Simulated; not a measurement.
# Scatterers in a linear Sb chain

Which defect blocks the current most, and in which spin?

Method: DFT PBE, plane waves, PAW; relaxation of a chain's period, in the first sound run; inputs show where later runs differ.

## Step 1: The structure

The cell holds 1 atom: 1 Sb. Its edges and angles: a = 7.500 Å, b = 7.500 Å, c = 2.585 Å, α = 90.0°, β = 90.0°, γ = 90.0°. Vacuum lies along a and b. The structure's axis is c.

As a file:

```cif
data_structure
_symmetry_space_group_name_H-M 'P 1'
_symmetry_Int_Tables_number 1
_cell_length_a 7.5000
_cell_length_b 7.5000
_cell_length_c 2.5854
_cell_angle_alpha 90.000
_cell_angle_beta 90.000
_cell_angle_gamma 90.000
_cell_volume 145.43
loop_
_atom_site_label
_atom_site_type_symbol
_atom_site_fract_x
_atom_site_fract_y
_atom_site_fract_z
_atom_site_occupancy
Sb1 Sb 0.50000 0.50000 0.00000 1
```

## Step 2: The relaxed wire

Band widths follow the bond lengths, so the chain is relaxed first. The atoms and the third cell vector are free; the box across stays fixed as vacuum. Moments are seeded so that a magnetic state can form if it lies lower. A Fermi-Dirac smearing is set since the result may be a metal. The pressure printed is a third of the stress's trace over the whole box, vacuum included; only the stress along the axis is relaxed.

input.yaml

```yaml
crystal:
  lattice:
    - [7.5, 0.0, 0.0]
    - [0.0, 7.5, 0.0]
    - [0.0, 0.0, 2.5854]
  atoms:
    - { symbol: Sb, position: [0.5, 0.5, 0.0], spin: 0.3 }
magnetization:
  spin_polarized: true
kpoints:
  mp_grid: { grid: [1, 1, 31] }
scf:
  occupations: { method: fermi_dirac, width: 0.05 }
hamiltonian:
  xc: pbe
relax:
  cell: { fix: [a, b, alpha, beta, gamma] }
  max_steps: 60
```

The run is started by

```
> dft run input.yaml --threads 4 --pin off --max-ram 8192MiB --backend cpu --events-out ev --progress --plain --runs-dir out
```

Numbers of over 12 decimals in the logs are rounded to 6 here.

What it wrote:

```text
Engine: dft, aarch64-unknown-linux-gnu
Pseudopotentials: kind: paw
Pseudopotential: Sb, paw, valence charge 15, recommended cutoff 420 eV (normal), Sb.paw
Functional definition: PBE
  parameter kappa = 0.804
  parameter beta = 0.066725
  exchange = pbe_x(kappa = kappa, mu = beta*pi^2/3)
  correlation = pbe_c(beta = beta)
Crystal: 1 atoms, lattice volume = 145.429 Å³
Basis set: ecut = 420 eV, 2857 PW (Γ), exchange–correlation on 108×108×36 points (8 copies of the dense FFT grid, shifted against one another)
Bands: 12, of which v1, the nominal top of the filled ones, is band 8 counted from 1 (7 counted from 0)
Symmetry: 16 space group operations
Space group: P4/mmm (ITA 123), of the structure as read, at distance tolerance 5.3e-5 Å
Magnetic group: BNS 123.339 (UNI 999), of the structure as read, at distance tolerance 5.3e-5 Å
k-points: 16 of 31
Non-local potential: Sb, projectors of the file, l = 0: 2, l = 1: 2, l = 2: 2, l = 3: 2
PAW form: soft (Blöchl's): semilocal exchange-correlation on the pseudo side does not see the compensation charge
PAW one-centre angular grid: Sb, 590 points (default); XC on 64 Gauss nodes
Initial density: superposition of atomic densities (neutral atoms: chi_scale 0, normalization atom)
Starting moments: Σ|m| = 0.3 μB on 1 of 1 site
Initial wavefunctions: pseudopotential atomic-orbital guess
Functional: x = pbe(κ = 0.804, μ = 0.219515), c = pbe(β = 0.066725)
iter 1 solved again at ethr=5.70e-4 eV; its pass at ethr=3.10e-3 eV (dr2=8.55e-2 eV) is discarded
SCF iter   1: F=—  HF=-6483.257765 eV  |F-HF|=—  |Δ(HF+E_count)|=         —  Δρ=7.73e-3 (↑7.73e-3 ↓7.70e-3)  dr2=8.87e-2  dr2_m=6.76e-2  M=0.050 μB ∫|m|=0.050 μB  β_m=0.30  ethr=5.70e-4  ⟨swp⟩=1.0  Hψ=3451  notcnv=0
preconditioner: auto → LDOS  [metal: Δε(μ)=0.086 eV  Ē_g=9.674 eV  σ=0.050 eV  W_gap=0.38  n_scr=12 (ndim 8)  ℏωp=6.9 eV  f_vac=0.630  D(μ)=1.06/eV (n_scr^D=4)]
spin=Collinear: LDOS preconditioning applied to the charge; magnetization (m = ρ↑ − ρ↓) channel mixes plain (no charge-response kernel on spin).
SCF iter   2: F=—  HF=-6483.244078 eV  |F-HF|=—  |Δ(HF+E_count)|=   1.37e-2  Δρ=5.54e-3 (↑5.31e-3 ↓5.54e-3)  dr2=4.33e-2  dr2_m=3.39e-2  M=0.041 μB ∫|m|=0.041 μB  β_m=0.30  ethr=5.70e-4  ⟨swp⟩=2.0  Hψ=482  notcnv=0
SCF iter   3: F=—  HF=-6483.231950 eV  |F-HF|=—  |Δ(HF+E_count)|=   1.21e-2  Δρ=3.85e-3 (↑3.40e-3 ↓3.85e-3)  dr2=2.22e-3  dr2_m=1.70e-2  M=0.034 μB ∫|m|=0.034 μB  β_m=0.30  ethr=2.89e-4  ⟨swp⟩=2.7  Hψ=645  notcnv=0
SCF iter   4: F=—  HF=-6483.234242 eV  |F-HF|=—  |Δ(HF+E_count)|=   2.29e-3  Δρ=2.56e-3 (↑2.52e-3 ↓2.56e-3)  dr2=6.69e-4  dr2_m=8.51e-3  M=0.029 μB ∫|m|=0.029 μB  β_m=0.30  ethr=1.48e-5  ⟨swp⟩=2.5  Hψ=686  notcnv=0
SCF iter   5: F=—  HF=-6483.235028 eV  |F-HF|=—  |Δ(HF+E_count)|=   7.86e-4  Δρ=1.85e-3 (↑1.85e-3 ↓1.74e-3)  dr2=3.38e-5  dr2_m=4.28e-3  M=0.025 μB ∫|m|=0.025 μB  β_m=0.30  ethr=4.46e-6  ⟨swp⟩=2.0  Hψ=586  notcnv=0
SCF iter   6: F=—  HF=-6483.235416 eV  |F-HF|=—  |Δ(HF+E_count)|=   3.88e-4  Δρ=1.28e-3 (↑1.27e-3 ↓1.28e-3)  dr2=6.51e-6  dr2_m=2.15e-3  M=0.021 μB ∫|m|=0.021 μB  β_m=0.30  ethr=2.25e-7  ⟨swp⟩=2.0  Hψ=626  notcnv=0
SCF iter   7: F=—  HF=-6483.235618 eV  |F-HF|=—  |Δ(HF+E_count)|=   2.02e-4  Δρ=9.11e-4 (↑8.97e-4 ↓9.11e-4)  dr2=1.99e-6  dr2_m=1.09e-3  M=0.018 μB ∫|m|=0.018 μB  β_m=0.30  ethr=4.34e-8  ⟨swp⟩=2.1  Hψ=456  notcnv=0
Mixer restart at iter 7: flushing history
spin-set hold released at iteration 7 (site moments contracting): the magnetisation degrees of freedom join the quasi-Newton model from the next iteration; the mixer history was flushed
SCF iter   8: F=—  HF=-6483.235728 eV  |F-HF|=—  |Δ(HF+E_count)|=   1.10e-4  Δρ=6.48e-4 (↑6.41e-4 ↓6.48e-4)  dr2=9.95e-7  dr2_m=5.53e-4  M=0.015 μB ∫|m|=0.015 μB  β_m=0.65  ethr=1.33e-8  ⟨swp⟩=2.3  Hψ=545  notcnv=0
SCF iter   9: F=—  HF=-6483.235883 eV  |F-HF|=—  |Δ(HF+E_count)|=   1.54e-4  Δρ=4.62e-5 (↑4.40e-5 ↓4.62e-5)  dr2=4.27e-8  dr2_m=2.70e-6  M=0.006 μB ∫|m|=0.006 μB  β_m=0.82  ethr=6.63e-9  ⟨swp⟩=3.1  Hψ=705  notcnv=0
SCF iter  10: F=—  HF=-6483.235909 eV  |F-HF|=—  |Δ(HF+E_count)|=   2.65e-5  Δρ=2.66e-5 (↑2.55e-5 ↓2.66e-5)  dr2=6.55e-9  dr2_m=9.02e-7  M=0.003 μB ∫|m|=0.003 μB  β_m=0.91  ethr=2.85e-10  ⟨swp⟩=5.1  Hψ=1328  notcnv=0
SCF iter  11: F=—  HF=-6483.235914 eV  |F-HF|=—  |Δ(HF+E_count)|=   4.94e-6  Δρ=1.94e-6 (↑1.85e-6 ↓1.94e-6)  dr2=4.53e-9  dr2_m=3.03e-9  M=0.000 μB ∫|m|=0.000 μB  β_m=0.89  ethr=4.37e-11  ⟨swp⟩=5.4  Hψ=1342  notcnv=0
SCF iter  12: F=—  HF=-6483.235914 eV  |F-HF|=—  |Δ(HF+E_count)|=   1.64e-8  Δρ=5.72e-7 (↑5.72e-7 ↓4.98e-7)  dr2=8.56e-10  dr2_m=1.52e-10  M=0.000 μB ∫|m|=0.000 μB  β_m=0.83  ethr=3.02e-11  ⟨swp⟩=4.0  Hψ=1072  notcnv=0
SCF iter  13: F=-6483.235914 eV  HF=-6483.235914 eV  |F-HF|=1.00e-11  |Δ(HF+E_count)|=  2.99e-10  Δρ=1.29e-7 (↑1.29e-7 ↓8.67e-8)  dr2=4.06e-11  dr2_m=9.25e-12  M=0.000 μB ∫|m|=0.000 μB  ethr=5.70e-12  ⟨swp⟩=3.0  Hψ=940  notcnv=0
WARN: the starting moments were not kept: the SCF closed with an absolute magnetisation of 8.9e-6 μB, where they sum to 0.3 μB in size (1 site). That is at most 0.1 of that sum. Measured as dr2_m measures the in/out step, that magnetisation stands 6.7e-12 eV from none, at or under the dr2_threshold of 1.0e-7 eV: it is no larger than a step whose dr2_m would equal this threshold. The system may hold no moment; this SC [...]
SCF 1 converged in 13 iterations: F = -6483.235914 eV  dr2 = 4.06e-11
  greatest PAW one-centre occupation: 0.996 electrons in one spin orbital (limit 2), on the Sb atom at site 0 (counted from 0), in its partial waves of l = 2
relax step   1: F+E_penalty+E_count = -6483.23591409 eV  Δ(F+E_penalty+E_count) = +0.000e0 eV  max|allowed force component| = 0.000e0 eV/Å  Δτ_max = 0.0000 Å  P = +1.398 GPa  Ω = 145.429 Å³  fix = [a, b, alpha, beta, gamma]  reactions: a +0.216, b +0.216 GPa  (13 SCF iters, dr2 threshold 1.00e-7 eV, accepted)
Crystal: 1 atoms, lattice volume = 152.518 Å³
Basis set: ecut = 420 eV, 3033 PW (Γ), exchange–correlation on 108×108×36 points (8 copies of the dense FFT grid, shifted against one another)
Initial density: handed on by an earlier stage of this run
Starting moments: Σ|m| = 0.3 μB on 1 of 1 site; this step starts from the density that it was given
Initial wavefunctions: those handed on with the density
iter 1 solved again at ethr=1.34e-5 eV; its pass at ethr=3.10e-3 eV (dr2=2.01e-3 eV) is discarded
[...]
iter 5 did not close the SCF: its close was put off for a magnetic moment that had not settled (scf_convergence_deferred on its scf_iter line)
SCF iter   5: F=-6483.310850 eV  HF=-6483.310850 eV  |F-HF|=1.52e-9  |Δ(HF+E_count)|=   3.86e-8  Δρ=8.27e-7 (↑8.27e-7 ↓5.17e-7)  dr2=1.92e-9  dr2_m=3.50e-10  M=-0.000 μB ∫|m|=0.000 μB  β_m=0.85  ethr=1.24e-10  ⟨swp⟩=2.0  Hψ=1195  notcnv=0
iter 6 did not close the SCF: its close was put off for a magnetic moment that had not settled (scf_convergence_deferred on its scf_iter line)
SCF iter   6: F=-6483.310850 eV  HF=-6483.310850 eV  |F-HF|=8.00e-11  |Δ(HF+E_count)|=   2.49e-9  Δρ=2.22e-7 (↑2.22e-7 ↓1.88e-7)  dr2=7.76e-11  dr2_m=3.83e-11  M=-0.000 μB ∫|m|=0.000 μB  β_m=0.92  ethr=1.28e-11  ⟨swp⟩=1.6  Hψ=1079  notcnv=0
SCF iter   7: F=-6483.310850 eV  HF=-6483.310850 eV  |F-HF|=1.91e-11  |Δ(HF+E_count)|=  1.52e-10  Δρ=7.66e-8 (↑7.66e-8 ↓6.86e-8)  dr2=2.34e-12  dr2_m=6.91e-12  M=-0.000 μB ∫|m|=0.000 μB  ethr=1.00e-12  ⟨swp⟩=1.1  Hψ=1040  notcnv=0
the starting moments were not kept: the SCF closed with an absolute magnetisation of 1.0e-5 μB, where they sum to 0.3 μB in size (1 site). That is at most 0.1 of that sum. Measured as dr2_m measures the in/out step, that magnetisation stands 9.3e-12 eV from none, at or under the dr2_threshold of 1.0e-7 eV: it is no larger than a step whose dr2_m would equal this threshold.
SCF 3 converged in 7 iterations: F = -6483.310850 eV  dr2 = 2.34e-12
relax step   3: F+E_penalty+E_count = -6483.31084971 eV  Δ(F+E_penalty+E_count) = -1.204e-3 eV  max|allowed force component| = 0.000e0 eV/Å  Δτ_max = 0.0000 Å  P = +0.198 GPa  Ω = 153.273 Å³  energy of the carried Pulay correction = -3.650e-4 eV  fix = [a, b, alpha, beta, gamma]  reactions: a +0.217, b +0.217 GPa  (7 SCF iters, dr2 threshold 1.00e-7 eV, accepted)
[...]
relax step   4: F+E_penalty+E_count = -6483.31108776 eV  Δ(F+E_penalty+E_count) = -2.380e-4 eV  max|allowed force component| = 0.000e0 eV/Å  Δτ_max = 0.0000 Å  P = +0.136 GPa  Ω = 153.895 Å³  energy of the carried Pulay correction = -3.932e-4 eV  fix = [a, b, alpha, beta, gamma]  reactions: a +0.216, b +0.216 GPa  (7 SCF iters, dr2 threshold 6.37e-8 eV, accepted)
Basis set: ecut = 420 eV, 3057 PW (Γ), exchange–correlation on 108×108×40 points (8 copies of the dense FFT grid, shifted against one another)
Initial wavefunctions: pseudopotential atomic-orbital guess (no wavefunctions were taken with the density)
iter 1 solved again at ethr=1.06e-6 eV; its pass at ethr=3.10e-3 eV (dr2=1.59e-4 eV) is discarded
SCF iter   1: F=—  HF=-6483.311342 eV  |F-HF|=—  |Δ(HF+E_count)|=         —  Δρ=1.17e-5 (↑1.17e-5 ↓1.17e-5)  dr2=1.42e-7  dr2_m=5.52e-13  M=-0.000 μB ∫|m|=0.000 μB  β_m=0.30  ethr=1.06e-6  ⟨swp⟩=2.9  Hψ=3726  notcnv=0
eigensolver tolerance schedule: the retry pair's looser diagonalisation over-reported the residual by 1122.83 of it (diagonalisation noise at 0.63 of the residual, at the tolerance the schedule requests for it); recorded, not acted on — ethr = c·dr2/N_el stays at c = 1.0e-1
preconditioner: auto → none  [insulator: Δε(μ)=0.137 eV  Ē_g=9.050 eV  σ=0.050 eV  W_gap=0.59  n_scr=12 (ndim 8)  ℏωp=6.7 eV  f_vac=0.643  D(μ)=1.30/eV (n_scr^D=8)  ε∞_Penn≈1.5]
SCF iter   2: F=—  HF=-6483.311342 eV  |F-HF|=—  |Δ(HF+E_count)|=   9.29e-7  Δρ=7.85e-6 (↑7.85e-6 ↓7.85e-6)  dr2=5.65e-8  dr2_m=3.91e-13  M=-0.000 μB ∫|m|=0.000 μB  β_m=0.53  ethr=9.45e-10  ⟨swp⟩=2.3  Hψ=645  notcnv=0
SCF iter   3: F=—  HF=-6483.311342 eV  |F-HF|=—  |Δ(HF+E_count)|=   5.84e-7  Δρ=1.64e-6 (↑1.64e-6 ↓1.64e-6)  dr2=3.72e-9  dr2_m=1.09e-13  M=-0.000 μB ∫|m|=0.000 μB  β_m=0.54  ethr=3.77e-10  ⟨swp⟩=2.4  Hψ=631  notcnv=0
SCF iter   4: F=—  HF=-6483.311342 eV  |F-HF|=—  |Δ(HF+E_count)|=   1.06e-8  Δρ=3.76e-7 (↑3.76e-7 ↓3.75e-7)  dr2=2.82e-10  dr2_m=4.26e-14  M=-0.000 μB ∫|m|=0.000 μB  β_m=0.61  ethr=2.48e-11  ⟨swp⟩=2.1  Hψ=480  notcnv=0
SCF iter   5: F=—  HF=-6483.311342 eV  |F-HF|=—  |Δ(HF+E_count)|=   3.82e-7  Δρ=6.56e-8 (↑6.56e-8 ↓6.41e-8)  dr2=1.99e-11  dr2_m=1.57e-14  M=-0.000 μB ∫|m|=0.000 μB  β_m=0.68  ethr=1.88e-12  ⟨swp⟩=2.5  Hψ=512  notcnv=0
SCF iter   6: F=-6483.311342 eV  HF=-6483.311342 eV  |F-HF|=9.09e-13  |Δ(HF+E_count)|=  1.46e-11  Δρ=9.77e-9 (↑9.77e-9 ↓9.55e-9)  dr2=2.96e-13  dr2_m=4.63e-15  M=-0.000 μB ∫|m|=0.000 μB  ethr=1.00e-12  ⟨swp⟩=5.8  Hψ=1383  notcnv=0
the starting moments were not kept: the SCF closed with an absolute magnetisation of 2.0e-7 μB, where they sum to 0.3 μB in size (1 site). That is at most 0.1 of that sum. Measured as dr2_m measures the in/out step, that magnetisation stands 3.6e-15 eV from none, at or under the dr2_threshold of 1.0e-11 eV: it is no larger than a step whose dr2_m would equal this threshold.
SCF 5 converged in 6 iterations: F = -6483.311342 eV  dr2 = 2.96e-13
relax step   5: F+E_penalty+E_count = -6483.31134175 eV  Δ(F+E_penalty+E_count) = -2.540e-4 eV  max|allowed force component| = 0.000e0 eV/Å  Δτ_max = 0.0000 Å  P = +0.133 GPa  Ω = 153.895 Å³  fix = [a, b, alpha, beta, gamma]  reactions: a +0.215, b +0.215 GPa  stress off target by 3.01e-2 GPa on what of the cell is left free  SCF on the basis re-selected at this cell (its energy is not comparable with the rows above)  (6 SCF iters)
basis re-selected at this cell: Δ(F+E_penalty+E_count) = -2.540e-4 eV, ΔP = -0.003 GPa vs the last step (what re-selecting the basis moved, of the pressure what is left beyond the Pulay correction that the steps carried, after the strain that the cell walked since its last selection, with what the two solves' SCF thresholds leave and, on support functions, any second-order correction that the steps lacked; it is no measure of the basis error at this ecutwfc). The dense FFT grid was sized anew with the basis: this SCF ran on 54×54×20 points, the steps before it on 54×54×18, so part of this shift can come from that change (see relax.cell in the input reference). [rest of the remark cut]
SCF converged after 6 iterations
Magnetization: -0.0000 μB (7.5000 up, 7.5000 down)
Absolute magnetization: 0.0000 μB (∫|ρ↑−ρ↓|, with the PAW one-centre terms)
Spin contamination: 0.0000 ħ² per cell (⟨S²⟩ above its minimum at these occupations)
Per-site moments (μB) at R_I (Å): [(-8.080942006586287e-8, 1.128567)]
Free energy (F): -6483.311342 eV
Harris-Foulkes:  -6483.311342 eV  (|F-HF|=9.09e-13)
Internal energy: -6483.301071 eV  (E = F + TS)
E sigma→0 (E₀):  -6483.306206 eV
Entropy (-TS):   -0.010271 eV (-10.271 meV/atom)
Fermi energy:    -1.981673 eV
--- Per-component energies (eV) ---
  E_band       = -337.849709
  E_kinetic    = 205.616519
  E_local      = -3370.187168  (includes V_loc(G=0)·N_el)
  E_nonlocal   = 361.810820
  E_hartree    = 1526.312616
  E_xc         = -136.962619
  E_vxc        = -94.122459  (∫ρ·V_xc dr)
  E_paw        = -4574.854669  (= ΣΔE_a)
  E_vpaw       = -493.592624  (= ΣTr[D̂ρ^β])
  E_aug_tail   = -0.000002  (compensation charges beyond the density's cutoff)
  E_ewald      = -495.036568
  E_smearing   = -0.010271  (= −TS)
  E_closure    = -0.000000  (closes the sum)
  Σ components = -6483.311342   (vs F -6483.311342, Δ=0.00e0)
--- Forces (eV/Å), atoms counted from 1 ---
  atom   1  Sb     0.00000000     0.00000000     0.00000000
  max |Σ_I F_I| component: 1.14e-28 eV/Å
--- Stress (GPa, compression-positive) ---
        0.214795       0.000000       0.000000
        0.000000       0.214795       0.000000
        0.000000       0.000000      -0.030081
  P = ⅓ Tr σ = 0.1332 GPa (1.332 kbar)
--- Relaxed structure (4 steps of the walk, 4 accepted, 1 SCFs on fresh bases) ---
  F+E_penalty+E_count = -6483.31134175 eV   max|allowed force component| = 0.000e0 eV/Å   (the final SCF, on the basis selected at the relaxed cell)
  cell:  # Å, volume = 153.8955 Å³
    - [7.5, 0.0, 0.0]
    - [0.0, 7.5, 0.0]
    - [0.0, 0.0, 2.735919]
  atoms:
    - { symbol: Sb, position: [0.5, 0.5, 0.0] }
```

The job ended after 6 s (4 threads of Arm Neoverse V1, shared host; peak memory 0.4 GiB; 22 s of CPU time).

The steps of the relaxation:

| step | energy less that of the first step (eV) | largest force component (eV/Å) | pressure (GPa) | volume (Å³) |
| --- | --- | --- | --- | --- |
| 1 | 0.0000 | 0.0000 | 1.40 | 145.43 |
| 2 | -0.0737 | 0.0000 | 0.27 | 152.52 |
| 3 | -0.0749 | 0.0000 | 0.20 | 153.27 |
| 4 | -0.0752 | 0.0000 | 0.14 | 153.90 |
| 5* | -0.0754 | 0.0000 | 0.13 | 153.90 |

Relaxation steps marked * repeat the geometry before them on a plane-wave basis chosen anew for their cell, so energy and pressure can jump there.

| cell as run | before | after | change |
| --- | --- | --- | --- |
| c (Å) | 2.585 | 2.736 | +5.8 % |

Final coordinates:

```cif
data_structure
_symmetry_space_group_name_H-M 'P 1'
_symmetry_Int_Tables_number 1
_cell_length_a 7.5000
_cell_length_b 7.5000
_cell_length_c 2.7359
_cell_angle_alpha 90.000
_cell_angle_beta 90.000
_cell_angle_gamma 90.000
_cell_volume 153.90
loop_
_atom_site_label
_atom_site_type_symbol
_atom_site_fract_x
_atom_site_fract_y
_atom_site_fract_z
_atom_site_occupancy
Sb1 Sb 0.50000 0.50000 0.00000 1
```

This step gave:

```
energy at zero smearing    : -6483.3062 eV
cell length along the wire : 2.736 Å
```

The cell's length comes to 2.736 Å with no moment.

(Continued in part 2 of 5.)

[Logs are printed without paths, hosts, clocks, repeated set-up lines and the standing remarks that a program may print on its own settings, such as how far it seeks lower states.]

[Hosts, paths, dates, database ids (printed as entryN), source tags and the programs' standing remarks are cut or masked in the printed files.]
